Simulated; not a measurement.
# Si(111) with OH on 75 % of the top atoms and H on the rest: bands and core levels, part 4 of 4

What would XPS and angle-resolved spectra of Si(111) with OH on 75 % of the top atoms and H on the rest look like?

DFT, PBE, plane-wave PAW, scalar-relativistic; PAW set soft_1.

So far, gap on the k-mesh (eV): step 2 (relaxing the atoms) 0.997; step 3 (layer-resolved bands, DOS and potential) 0.997.

## Step 7: Z+1 stand-in on atom 20

System of this step: Si23PH8O3. The cell holds 35 atoms: 8 H, 3 O, 23 Si and 1 P. Cell: a = 7.679 Å, b = 7.679 Å, c = 24.634 Å, α = 90.0°, β = 90.0°, γ = 60.0°. It derives from Si. Regions: ad, 7 atoms (3 O and 4 H); L1, 4 atoms (4 Si); L2, 4 atoms (4 Si); L3, 4 atoms (4 Si); mid, 4 atoms (1 P and 3 Si); rest, 12 atoms (8 Si and 4 H). Vacuum lies along c.

The same swap on atom 20.

Input file input.yaml:

```yaml
crystal:
  lattice:
    - [7.6791796437, 0.0, 0.0]
    - [3.8395898218, 6.6503646517, 0.0]
    - [0.0, 0.0, 24.6337769138]
  atoms:
    - { symbol: H, position: [0.0359120845, 0.0489214196, 0.7202822353] }
    - { symbol: H, position: [0.6017238216, 0.0121013554, 0.7170066786] }
    - { symbol: H, position: [0.0282300114, 0.5815972152, 0.7179789632] }
    - { symbol: O, position: [-0.0217114538, -0.0176088873, 0.6994655703] }
    - { symbol: O, position: [0.4986662214, -0.0070687378, 0.6998060234] }
    - { symbol: O, position: [-0.0085894418, 0.4927662939, 0.6995526381] }
    - { symbol: H, position: [0.4983038408, 0.4969641652, 0.6919350048] }
    - { symbol: Si, position: [-0.0044857692, -0.0037942974, 0.631146895] }
    - { symbol: Si, position: [0.5002828181, -0.0014672887, 0.6315478775] }
    - { symbol: Si, position: [-0.0007463171, 0.4978929579, 0.6313175179] }
    - { symbol: Si, position: [0.4986722252, 0.498817903, 0.6308962764] }
    - { symbol: Si, position: [0.8326417266, 0.3310761662, 0.5999889308] }
    - { symbol: Si, position: [0.3327187149, 0.3318158692, 0.5991891637] }
    - { symbol: Si, position: [0.8315232049, 0.8298093405, 0.598128697] }
    - { symbol: Si, position: [0.3312672738, 0.8333560822, 0.6005127501] }
    - { symbol: Si, position: [0.8339904847, 0.3328834956, 0.5038160172] }
    - { symbol: Si, position: [0.3333024643, 0.3331805124, 0.5033535872] }
    - { symbol: Si, position: [0.8335454071, 0.8329327869, 0.5025075571] }
    - { symbol: Si, position: [0.3327946817, 0.8343173369, 0.5041330137] }
    - { symbol: P, position: [0.1667221348, 0.1666917551, 0.4710875655] }
    - { symbol: Si, position: [0.6666414864, 0.1671430306, 0.471002371] }
    - { symbol: Si, position: [0.1676274964, 0.6665647678, 0.4710317668] }
    - { symbol: Si, position: [0.6659953925, 0.6663009769, 0.4711394831] }
    - { symbol: Si, position: [0.166666667, 0.166666667, 0.375247085] }
    - { symbol: Si, position: [0.666666667, 0.166666667, 0.375247085] }
    - { symbol: Si, position: [0.166666667, 0.666666667, 0.375247085] }
    - { symbol: Si, position: [0.666666667, 0.666666667, 0.375247085] }
    - { symbol: Si, position: [0.0, 0.0, 0.343430893] }
    - { symbol: Si, position: [0.5, 0.0, 0.343430893] }
    - { symbol: Si, position: [0.0, 0.5, 0.343430893] }
    - { symbol: Si, position: [0.5, 0.5, 0.343430893] }
    - { symbol: H, position: [0.0, 0.0, 0.284162677] }
    - { symbol: H, position: [0.5, 0.0, 0.284162677] }
    - { symbol: H, position: [0.0, 0.5, 0.284162677] }
    - { symbol: H, position: [0.5, 0.5, 0.284162677] }
kpoints:
  mp_grid: { grid: [3, 3, 1] }
scf:
  occupations: { method: fermi_dirac, width: 0.02 }
  n_extra_bands: 27
hamiltonian:
  xc: pbe
  pseudopotentials: { kind: paw, paw: { folder: soft_1 } }
output:
  forces: true
  write_potential: true
  volumetric_format: []
efield:
  axis: 3
  dipole_correction: true
```

Run with:

```
dft run input.yaml --threads 4 --pin off --max-ram 11264MiB --backend cpu --events-out ev --progress --plain --runs-dir out
```

Numbers of over 12 decimals in the logs are rounded to 6 here.

Output:

```text
[...]
Crystal: 35 atoms, lattice volume = 1258.031 Å³
Basis set: ecut = 420 eV, 24545 PW (Γ), exchange–correlation on 108×108×360 points (8 copies of the dense FFT grid, shifted against one another)
Bands: 89, of which v1, the nominal top of the filled ones, is band 62 counted from 1 (61 counted from 0)
Symmetry: 1 space group operations
[...]
k-point 1: bands = [... 58 lower, -1.2122, -1.0451, -0.5804, 0.8534, 1.4378, 1.6495, 1.7322, 1.7717, ... 23 higher]
  k-point 2: bands = [... 58 lower, -1.2030, -1.0406, -0.5759, 0.8542, 1.4391, 1.6513, 1.7306, 1.7746, ... 23 higher]
  k-point 4: bands = [... 58 lower, -1.5671, -1.4216, -1.3098, 1.8221, 1.8609, 2.0045, 2.1481, 2.1848, ... 23 higher]
[key lines of the parts left out:]
SCF converged after 16 iterations
Free energy (F): -17208.855638 eV
Fermi energy:    0.854902 eV
Dipole field:    D = 0.000951 V/Å  (p = 0.006610 e·Å, saw-weighted, corrected)
Work function:   Φ+ = 3.5289 eV   Φ− = 3.5523 eV
```

Run time: 44 s. Hardware: 4 threads of Intel Xeon at 2.70GHz, shared host; peak memory 2.5 GiB.

This step gave:

```
free energy             : -17208.8556 eV
energy at zero smearing : -17208.8438 eV
smearing term TS        : 0.02373 eV
Fermi energy            : 0.8549 eV
```

## Step 8: Shifts from the Z+1 runs

An atom with a screened core hole acts like the next element, so the difference of two such total energies is the shift between the two sites; positive is more bound. Shifts count from the last listed atom of each element.

```
atom   region  replaced by  shell meant  free energy (eV)  shift (eV)
 Si8  layer 1            P           2p        -17207.988       +0.87
Si11  layer 1            P           2p        -17208.705       +0.15
Si12  layer 2            P           2p        -17208.936       -0.08
Si20   middle            P           2p        -17208.856       +0.00
```

The stand-in's nearest image is 7.7 Å away. The method gives no absolute levels and the same shift for every shell of an atom.

## Step 9: Other settings

This step: DFT, PBE, plane-wave PAW, scalar-relativistic; changed: basis.ecutwfc = "14.7 Ry", crystal.symmetry = {"detect": false}.

System of this step: Si24H8O3. The cell holds 35 atoms: 8 H, 3 O and 24 Si. Cell: a = 7.679 Å, b = 7.679 Å, c = 24.634 Å, α = 90.0°, β = 90.0°, γ = 60.0°. It derives from Si. How the cell was made: terminated face; group: OH; share of top atoms: 0.75; rest: H; oxygen in back bonds: 0; lower face: H. Regions: ad, 7 atoms (3 O and 4 H); L1, 4 atoms (4 Si); L2, 4 atoms (4 Si); L3, 4 atoms (4 Si); mid, 4 atoms (4 Si); rest, 12 atoms (8 Si and 4 H). Vacuum lies along c.

Other settings are tried.

Changes to input.yaml since step 7:

```diff
@@ -25,3 +25,3 @@
     - { symbol: Si, position: [0.3327946817, 0.8343173369, 0.5041330137] }
-    - { symbol: P, position: [0.1667221348, 0.1666917551, 0.4710875655] }
+    - { symbol: Si, position: [0.1667221348, 0.1666917551, 0.4710875655] }
     - { symbol: Si, position: [0.6666414864, 0.1671430306, 0.471002371] }
@@ -41,2 +41,3 @@
     - { symbol: H, position: [0.5, 0.5, 0.284162677] }
+  symmetry: { detect: false }
 kpoints:
@@ -45,3 +46,3 @@
   occupations: { method: fermi_dirac, width: 0.02 }
-  n_extra_bands: 27
+  n_extra_bands: 36
 hamiltonian:
@@ -53,2 +54,14 @@
   volumetric_format: []
+  dos:
+    projected:
+      site_lists:
+        adsorbate: [3, 0, 4, 1, 5, 2, 6]
+        layer_1: [7, 8, 9, 10]
+        layer_2: [11, 12, 13, 14]
+        layer_3: [15, 16, 17, 18]
+        middle: [19, 20, 21, 22]
+        other_layers: [23, 24, 25, 26, 27, 28, 29, 30, 31, 32, 33, 34]
+    de: 0.05
+    e_range: [-30, 12]
+    method: { smearing: { sigma: 0.12, scheme: gaussian } }
 efield:
@@ -56 +69,3 @@
   dipole_correction: true
+basis:
+  ecutwfc: "14.7 Ry"
```

Output:

```text
Warning: basis.ecutwfc = 200.003689 eV is below the records' recommended 420 eV, and the density's cutoff is lower with it unless basis.ecutrho_ratio is high enough to keep the records' density cutoff: compare with a run at a higher cutoff
[...]
Crystal: 35 atoms, lattice volume = 1258.031 Å³
Basis set: ecut = 200.003689 eV, 8067 PW (Γ), exchange–correlation on 72×72×240 points (8 copies of the dense FFT grid, shifted against one another)
Bands: 97, of which v1, the nominal top of the filled ones, is band 61 counted from 1 (60 counted from 0)
Symmetry: 1 space group operations
k-points: 5 of 9 (time reversal used)
[...]
SCF iter   1: F=—  HF=-17075.398465 eV  |F-HF|=—  |Δ(HF+E_count)|=         —  Δρ=4.42e-2  dr2=2.07e1  ethr=3.10e-3  p=0.000 e·Å  D=1.24e-5 V/Å  ΔV_dip=-0.00 eV  dr2_dipole=1.33e-3  V_vac-E_F(+/−)=6.22/6.22 eV  ⟨swp⟩=8.8  Hψ=2813  notcnv=0  defer=51
[...]
SCF iter  11: F=-17069.801098 eV  HF=-17069.801098 eV  |F-HF|=2.80e-8  |Δ(HF+E_count)|=   2.62e-7  Δρ=1.64e-6  dr2=4.65e-8  ethr=8.20e-11  p=0.030 e·Å  D=4.32e-3 V/Å  ΔV_dip=-0.11 eV  dr2_dipole=3.02e-10  V_vac-E_F(+/−)=3.96/4.06 eV  ⟨swp⟩=24.2  Hψ=5319  notcnv=0
SCF 1 converged in 11 iterations: F = -17069.801098 eV  dr2 = 4.65e-8
[...]
SCF converged after 11 iterations
Free energy (F): -17069.801098 eV
[...]
Internal energy: -17069.801098 eV  (E = F + TS)
E sigma→0 (E₀):  -17069.801098 eV
Fermi energy:    0.404225 eV
Dipole field:    D = 0.004333 V/Å  (p = 0.030127 e·Å, saw-weighted, corrected)
Work function:   Φ+ = 3.9560 eV   Φ− = 4.0631 eV
[...]
--- Forces (eV/Å), atoms counted from 1 ---
  atom   1  H     -0.70735933    -0.45114331    -0.59222235
  atom   2  H     -0.87797114    -0.12271466    -0.50704761
  atom   3  H     -0.63912432    -0.61072994    -0.55079087
  atom   4  O      0.70823211     0.44387635     0.79854499
  atom   5  O      0.75735932     0.11623404     0.69021493
  atom   6  O      0.57303046     0.52488194     0.72961117
  atom   7  H     -0.00092444    -0.00095898     0.08978099
  atom   8  Si     0.06853008     0.03335464    -0.10586856
  atom   9  Si     0.06022807     0.02266903    -0.07979738
  atom  10  Si     0.05834119     0.04599567    -0.07602576
  atom  11  Si    -0.00523364    -0.00275575     0.00582027
  atom  12  Si    -0.00920824    -0.00063333     0.00770394
  atom  13  Si     0.00486499     0.00129044    -0.02492499
  atom  14  Si    -0.00805639    -0.00788636    -0.02148900
  atom  15  Si    -0.00533897    -0.00339061    -0.00474399
  atom  16  Si     0.00807199     0.00296437    -0.00659589
  atom  17  Si     0.00046684     0.00117929    -0.00438105
  atom  18  Si     0.00806803     0.00763886    -0.01722739
  atom  19  Si     0.00821943     0.00381220     0.00151168
  atom  20  Si     0.00151579     0.00044713    -0.00262694
  atom  21  Si    -0.00300810    -0.00066659     0.00494600
  atom  22  Si    -0.00019932    -0.00250524     0.00457374
  atom  23  Si    -0.00432563    -0.00092732     0.00473837
  atom  24  Si    -0.01293432    -0.01184166    -0.07004626
  atom  25  Si     0.01599461     0.01428848    -0.09179346
  atom  26  Si     0.03064582     0.00820755    -0.08584784
  atom  27  Si    -0.03150219    -0.01155119    -0.06671850
  atom  28  Si    -0.00280840    -0.00123449     0.81947265
  atom  29  Si     0.00198936     0.00125821     0.83885564
  atom  30  Si     0.00148300    -0.00024804     0.84599939
  atom  31  Si    -0.00069231     0.00088975     0.80607518
  atom  32  H     -0.00017019    -0.00019118    -0.83605806
  atom  33  H      0.00137757    -0.00075041    -0.83368357
  atom  34  H      0.00029583     0.00241381    -0.83291023
  atom  35  H      0.00007538    -0.00114763    -0.83694560
  max |Σ_I F_I| component: 1.25e-4 eV/Å
--- Band table (eV; the first three rows and the last of 5) ---
  k-point 0: bands = [... 57 lower, -0.5807, -0.5278, -0.1465, -0.0810, 0.9050, 0.9103, 0.9196, 1.3334, ... 32 higher]
  k-point 1: bands = [... 57 lower, -1.4709, -1.1359, -1.0468, -0.5261, 1.0423, 1.6169, 1.6911, 1.7871, ... 32 higher]
  k-point 2: bands = [... 57 lower, -1.4810, -1.1286, -1.0435, -0.5221, 1.0415, 1.6146, 1.7015, 1.7907, ... 32 higher]
  k-point 4: bands = [... 57 lower, -1.7754, -1.4569, -1.4213, -1.3105, 1.9495, 1.9959, 2.1330, 2.4755, ... 32 higher]
```

Wall time 13 s (4 threads); peak memory 1.1 GiB.

Residual by cycle:

cycle, log10 residual and a bar from the least value:
```
        1        1.3 ##############################
        2        0.7 ############################
        3        0.2 ##########################
        4       -1.0 ######################
        5       -1.8 ###################
        6       -2.4 #################
        7       -3.7 #############
        8       -4.5 ##########
        9       -5.3 #######
       10       -6.7 ##
       11       -7.3
```

The run finished with changed settings (basis.ecutwfc = "14.7 Ry" and crystal.symmetry = {"detect": false}); it serves as a test.

Side by side:

| quantity | this run | sound run | difference |
| --- | --- | --- | --- |
| free energy (eV) | -17069.80 | -17089.40 | 19.6 |
| energy at zero smearing (eV) | -17069.80 | -17089.40 | 19.6 |
| Fermi energy (eV) | 0.40423 | 0.39174 | 0.0125 |
| gap on the k-mesh (eV) | 0.98604 | 0.99686 | -0.0108 |
| share of occupied states in no projected shell (of the occupied states in the window) | 0.0114 | 0.0118 | -4.0e-4 |
| ionisation potential, upper face (eV) | 4.4413 | 4.4312 | 0.0101 |
| upper vacuum level less the lowest empty level (Kohn–Sham affinity) (eV) | 3.4553 | 3.4344 | 0.0209 |
| ionisation potential, lower face (eV) | 4.548 | 4.5541 | -0.00610 |

## Step 10: Results

```json
{"ionisation potential": "4.43 eV (upper face; lower face 4.55 eV)", "electron affinity (Kohn–Sham)": "3.43 eV (slab's lowest empty level against the upper vacuum)", "Si core shifts among the listed atoms, from the last listed one": "-0.08 to +0.87 eV"}
```

The valence top of Si(111) with OH on 75 % of the top atoms and H on the rest lies 4.43 eV (upper face; lower face 4.55 eV) below the vacuum and the lowest empty level 3.43 eV below the vacuum of the upper face. Only the strongest levels a point were stored, too few to count surface states. The upper face's value lies 0.12 eV below that of the hydrogen-covered lower face; the difference is the dipole step of the groups. Core shifts by the Z+1 route: Si -0.08 to +0.87 eV. Among the sites run, the most bound Si 2p level is that of Si8 (layer 1), bonded to 3 Si and 1 O; the least bound, 0.95 eV shallower, that of Si12 (layer 2), bonded to 4 Si. That is the order that electronegative neighbours give as a rule, though screening of the hole enters too. With the next element in place the extra electron enters the lowest empty band of the cell, and its attraction to the stand-in enters the order. At 21.2 eV the valence spectrum has its highest listed peaks within 10.8 eV at 1.7 eV (O 2p), 2.9 eV (O 2p), 4.1 eV (O 2p), 8.0 eV (O 2p) and 9.3 eV (O 2p). At 1486.7 eV the valence spectrum has its highest listed peaks within 13 eV at 4.0 eV (mixed, Si 3s leading), 6.5 eV (Si 3s), 8.0 eV (Si 3s), 9.5 eV (Si 3s) and 10.6 eV (Si 3s), and the deeper O 2s line at 20.6 eV is higher still. The shell named is the one with most of the intensity, cross sections included, not always the one with most states there. In the main run, from 1486.7 eV towards hard X-rays the Si 3s share grows by 22 points, as its cross section falls more slowly with photon energy than those of the shells it gains on. The spectra rest on a 3×3×1 mesh, so closely spaced maxima can be ripples of the mesh. The slab's own atoms span 7.1 Å, so bulk bands appear as a few quantum-well levels, and states of the two faces can mix. The affinity uses the Kohn–Sham gap, which is too small, so the true affinity is lower and the true ionisation potential usually higher.

[Logs are printed without paths, hosts, clocks, repeated set-up lines and the standing remarks that a program may print on its own settings, such as how far it seeks lower states.]

[Hosts, paths, dates, database ids (printed as entryN), source tags and the programs' standing remarks are cut or masked in the printed files.]

[Maps of the electrostatic potential energy from the program leave out the sawtooth potential of an applied field or a dipole correction, so their vacuum need not be flat; work functions include it.]
